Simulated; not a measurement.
# Simulated STM of Pt(531), part 3 of 3

Wanted: filled- and empty-state images of Pt(531).

Plane-wave DFT, PBE, built-in PAW (the session's first sound run).

So far, work function, upper face (eV): step 2 (relaxation) 5.40; step 3 (images and spectra) 5.42.

**4. Varying the input**

Level of this step: plane-wave DFT, PBE, built-in PAW; Tersoff-Hamann images.

A run with a changed input: it repeats the earlier run that gave the images with kpoints.mp_grid.grid from [14, 14, 1] to [3, 3, 1]; its output block differs too.

The input, input.yaml:

```yaml
crystal:
  lattice:
    - [4.8009999, 0.0, 0.0]
    - [-0.80016665, 4.73384974, 0.0]
    - [0.0, 0.0, 23.6260093571]
  atoms:
    - { symbol: Pt, position: [0.77142857, 0.62857143, 0.3597729888] }
    - { symbol: Pt, position: [0.02857143, 0.17142857, 0.387818391] }
    - { symbol: Pt, position: [0.28571429, 0.71428571, 0.4158637933] }
    - { symbol: Pt, position: [0.540443266, 0.2562326254, 0.440250232] }
    - { symbol: Pt, position: [0.7945637215, 0.7989144222, 0.4735870599] }
    - { symbol: Pt, position: [0.0495725638, 0.3419940586, 0.5026395328] }
    - { symbol: Pt, position: [0.3120552841, 0.8959889311, 0.5284879224] }
    - { symbol: Pt, position: [0.5684475441, 0.4459726393, 0.5619663544] }
    - { symbol: Pt, position: [0.8088999602, 0.9789632544, 0.595062424] }
    - { symbol: Pt, position: [0.0769930002, 0.5266650733, 0.6155533766] }
    - { symbol: Pt, position: [0.3204601044, 0.0625511479, 0.6375951222] }
kpoints:
  mp_grid: { grid: [3, 3, 1] }
hamiltonian:
  xc: pbe
scf:
  occupations: { method: fermi_dirac, width: 0.05 }
  convergence: { dr2_threshold: 1.0e-09 }
  n_extra_bands: 23
efield:
  axis: 3
  dipole_correction: true
  ramp_position: 0.97
  ramp_width: 0.06
output:
  band_densities: [{ e_range: [-0.7, 0] }, { e_range: [0, 0.7] }]
  write_potential: true
  write_density: true
  volumetric_format: npy
```

Launch:

```
$ dft run input.yaml --threads 4 --pin off --max-ram 6144MiB --backend cpu --events-out ev --progress --plain --runs-dir out
```

Numbers of over 12 decimals in the logs are rounded to 6 here.

Output:

```text
[...]
Crystal: 11 atoms, lattice volume = 536.953 Å³
Basis set: ecut = 420 eV, 10441 PW (Γ)
Bands: 122, of which v1, the nominal top of the filled ones, is band 99 counted from 1 (98 counted from 0)
Symmetry: 1 space group operations
[...]
k-points: 5 of 9 (time reversal used)
[...]
SCF iter   1: F=—  HF=-137747.888388 eV  |F-HF|=—  |Δ(HF+E_count)|=         —  Δρ=7.93e-3  dr2=1.21e0  ethr=1.77e-3  p=-0.019 e·Å  D=-6.55e-3 V/Å  ΔV_dip=0.15 eV  dr2_dipole=1.59e-1  V_vac-E_F(+/−)=5.19/5.04 eV  ⟨swp⟩=8.4  Hψ=2675  notcnv=0  defer=38
[...]
SCF iter  14: F=-137747.842746 eV  HF=-137747.842746 eV  |F-HF|=1.46e-10  |Δ(HF+E_count)|=  7.28e-10  Δρ=1.68e-7  dr2=3.32e-10  ethr=1.00e-12  p=-0.006 e·Å  D=-2.10e-3 V/Å  ΔV_dip=0.05 eV  dr2_dipole=2.48e-11  V_vac-E_F(+/−)=5.43/5.38 eV  ⟨swp⟩=3.0  Hψ=1081  notcnv=0
SCF 1 converged in 14 iterations: F = -137747.842746 eV  dr2 = 3.32e-10
[...]
WARN: The output density's exchange-correlation potential varies sharply where the density is thin. Do not read a vacuum level from v_tot or v_xc, or from such a field of the output density. On a cell that repeats whose density bears no net charge and no dipole along the vacuum's axis use v_es (v_loc + v_h of the components); under efield.dipole_correction with no amplitude use v_es + v_field, which holds any externa [...]
SCF converged after 14 iterations
Free energy (F): -137747.842746 eV
[...]
Internal energy: -137747.668871 eV  (E = F + TS)
E sigma→0 (E₀):  -137747.755808 eV
Entropy (-TS):   -0.173875 eV (-15.807 meV/atom)
Fermi energy:    3.415237 eV
Dipole field:    D = -0.002108 V/Å  (p = -0.006256 e·Å, saw-weighted, corrected)
Work function:   Φ+ = 5.4258 eV   Φ− = 5.3760 eV
[...]
--- Band table (eV; the first three rows and the last of 5) ---
  k-point 0: bands = [... 95 lower, 3.1228, 3.2672, 3.2766, 3.3235, 3.4134, 3.5859, 3.6180, 4.6554, ... 19 higher]
  k-point 1: bands = [... 95 lower, 3.1341, 3.2040, 3.3044, 3.3489, 3.4695, 3.5693, 3.6860, 3.8664, ... 19 higher]
  k-point 2: bands = [... 95 lower, 3.1497, 3.2170, 3.2906, 3.3568, 3.4389, 3.5602, 3.7095, 3.7738, ... 19 higher]
  k-point 4: bands = [... 95 lower, 3.1541, 3.2403, 3.3272, 3.4285, 3.4678, 3.5106, 3.7291, 3.7976, ... 19 higher]
--- Band densities, each state counted as filled ---
  window                                       electrons  max residual (eV)  cut levels
  e_range: [-0.7, 0]                           15.333333             2.4e-6           0
  e_range: [0, 0.7]                             8.000000             2.6e-5           0
```

Elapsed: 17 s, on 4 threads of Arm Neoverse V1, shared host; peak memory 1.5 GiB.

```csv
quantity,this run,earlier run,difference
"work function, upper face (eV)",5.426,5.422,0.0042
"work function, lower face (eV)",5.376,5.361,0.015
dipole along the normal (e·Å),-0.006256,-0.007622,0.0014
decay constant at -0.7 V (Å⁻¹),1.306,1.295,0.011
"corrugation at -0.7 V, setpoint from 3 Å (Å)",0.9360,0.8885,0.048
decay constant at +0.7 V (Å⁻¹),1.237,1.247,-0.010
"corrugation at +0.7 V, setpoint from 3 Å (Å)",0.8676,0.9186,-0.051
```

What moves beyond 0.01 in its unit (for the dipole 0.5 % and 5e-5 e·Å, for corrugations under 0.1 Å a tenth of their size): dipole along the normal (+0.00137 e·Å), corrugation at +0.7 V, setpoint from 3 Å (-0.0509 Å), corrugation at -0.7 V, setpoint from 3 Å (+0.0475 Å), work function, lower face (+0.0151 eV) and decay constant at -0.7 V (+0.0108 Å⁻¹), among others.

The change shows in the results, which are not taken further.

**5. Varying the input**

Another changed input: it repeats the earlier run that gave the images with basis.ecutrho_ratio to 12, total_charge to -1 and kpoints.mp_grid.grid from [14, 14, 1] to [21, 21, 1]; its output block differs too.

Edit input.yaml of step 4 so:

```diff
@@ -18,3 +18,3 @@
 kpoints:
-  mp_grid: { grid: [3, 3, 1] }
+  mp_grid: { grid: [21, 21, 1] }
 hamiltonian:
@@ -35 +35,4 @@
   volumetric_format: npy
+basis:
+  ecutrho_ratio: 12
+total_charge: -1
```

Output:

```text
Error: efield: with total_charge ≠ 0 without external_charges — the saw-weighted dipole of a charged cell depends on the ramp position (the isolated-slab reference a dipole correction restores does not exist for a charged slab), so the field energy is ill-defined under the jellium convention; neutralise the cell or drop the efield: block, which crystal.periodic lets a charged slab do
```

Elapsed: 0.02 s, on 4 threads; peak memory 0.032 GiB.

The program refused the input before any cycle.

The program's message: “Error: efield: with total_charge ≠ 0 without external_charges — the saw-weighted dipole of a charged cell depends on the ramp position (the isolated-slab reference a dipole correction restores does no …”

**6. Outcome**

```json
{
  "work function": "5.42 eV",
  "filled states, sample bias -0.2 V, setpoint the mean density at 3 Å": "corrugation 0.98 Å, highest over Pt",
  "filled states, sample bias -0.2 V, setpoint the mean density at 4.5 Å": "corrugation 0.47 Å, highest over Pt",
  "filled states, sample bias -0.7 V, setpoint the mean density at 3 Å": "corrugation 0.89 Å, highest over Pt",
  "filled states, sample bias -0.7 V, setpoint the mean density at 4.5 Å": "corrugation 0.46 Å, highest over Pt",
  "filled states, sample bias -1.5 V, setpoint the mean density at 3 Å": "corrugation 0.80 Å, highest over Pt",
  "filled states, sample bias -1.5 V, setpoint the mean density at 4.5 Å": "corrugation 0.42 Å, highest over Pt",
  "empty states, sample bias +0.2 V, setpoint the mean density at 3 Å": "corrugation 1.0 Å, highest over Pt",
  "empty states, sample bias +0.2 V, setpoint the mean density at 4.5 Å": "corrugation 0.56 Å, highest over Pt",
  "empty states, sample bias +0.7 V, setpoint the mean density at 3 Å": "corrugation 0.92 Å, highest over Pt",
  "empty states, sample bias +0.7 V, setpoint the mean density at 4.5 Å": "corrugation 0.50 Å, highest over Pt",
  "empty states, sample bias +1.5 V, setpoint the mean density at 3 Å": "corrugation 0.78 Å, highest over Pt",
  "empty states, sample bias +1.5 V, setpoint the mean density at 4.5 Å": "corrugation 0.36 Å, highest over Pt"
}
```

The bright spots lie over Pt in the filled states and over Pt in the empty states, with corrugations from 0.36 to 1.0 Å. Between 3 and 5 Å the density falls as exp(−2κz) with κ from 1.12 to 1.32 Å⁻¹, so the current drops by a factor of 9.3 to 14 per ångström. On this stepped face the corrugation is mostly the profile of the step. The Tersoff-Hamann model takes an s-wave tip and leaves out forces between tip and sample. The in-plane cell was held at the value typed in, not relaxed. Spin-orbit coupling is left out, which matters for the bands of elements this heavy.

[Logs are printed without paths, hosts, clocks, repeated set-up lines and the standing remarks that a program may print on its own settings, such as how far it seeks lower states.]

[Hosts, paths, dates, database ids (printed as entryN), source tags and the programs' standing remarks are cut or masked in the printed files.]
